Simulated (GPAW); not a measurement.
```cif
data_gan
_symmetry_space_group_name_H-M 'P 1'
_symmetry_Int_Tables_number 1
_cell_length_a 8.4929
_cell_length_b 8.4929
_cell_length_c 10.4000
_cell_angle_alpha 90.000
_cell_angle_beta 90.000
_cell_angle_gamma 120.000
_cell_volume 649.64
loop_
_atom_site_label
_atom_site_type_symbol
_atom_site_fract_x
_atom_site_fract_y
_atom_site_fract_z
_atom_site_occupancy
Ga1 Ga 0.00000 0.00000 0.50000 1
Ga2 Ga 0.42857 0.14286 0.50000 1
Ga3 Ga 0.85714 0.28571 0.50000 1
Ga4 Ga 0.28571 0.42857 0.50000 1
Ga5 Ga 0.71429 0.57143 0.50000 1
Ga6 Ga 0.14286 0.71429 0.50000 1
Ga7 Ga 0.57143 0.85714 0.50000 1
N8 N 0.76190 0.80952 0.50000 1
N9 N 0.19048 0.95238 0.50000 1
N10 N 0.61905 0.09524 0.50000 1
N11 N 0.04762 0.23810 0.50000 1
N12 N 0.47619 0.38095 0.50000 1
N13 N 0.90476 0.52381 0.50000 1
N14 N 0.33333 0.66667 0.50000 1
_calc_subject 'Ga K ELNES/XANES of a GaN monolayer from DFT'
_calc_method 'X-ray absorption from dipole matrix elements to empty bands, plane-wave PAW PBE (and 2 further levels or steps)'
_calc_program 'GPAW 26.7.0'
_calc_settings_of_one_run 'absorber element Ga, edge K, core hole XCH, cutoff 450 eV, 2×2×1 k-mesh, smearing width 0.04 eV, charge keyword -1 e, hole distance 8.493 Å, k mesh spectrum 2×2×1, empty bands 182, core width tabulated 1.82 eV'
_calc_cost '6 runs, 5.7 min in all on 4 MPI ranks of Intel Xeon Platinum 8375C at 2.90GHz (Ice Lake), shared host (the runs of this entry)'
_calc_notes 'The script folds with a Gaussian, whereas the core hole’s own line is a Lorentzian, so the onset is too steep and the first peak too high. The mesh is coarse (0.43 Å⁻¹ between points), so small maxima may be mesh ripples.'
_calc_absorber_and_edge 'Ga K, atom 1 of the ground-state input (counted from 1)'
_calc_surroundings '3 N at 1.85 Å (trigonal planar)'
_calc_highest_intensity_below_20_ev '2.0 eV above the zero, height 1.76'
```

[Logs are printed without paths, hosts, clocks, repeated set-up lines and the standing remarks that a program may print on its own settings, such as how far it seeks lower states.]

[Hosts, paths, dates, database ids (printed as entryN), source tags and the programs' standing remarks are cut or masked in the printed files.]

[Lists of maxima count a maximum above −3 eV only where it reaches 4 % of the highest in the window and stands out from its surroundings by 2 % of it (1.5 % where it reaches 55 %); shoulders and weaker maxima are passed over, and of the rest the first, up to two pre-edge ones and the few strongest are named.]
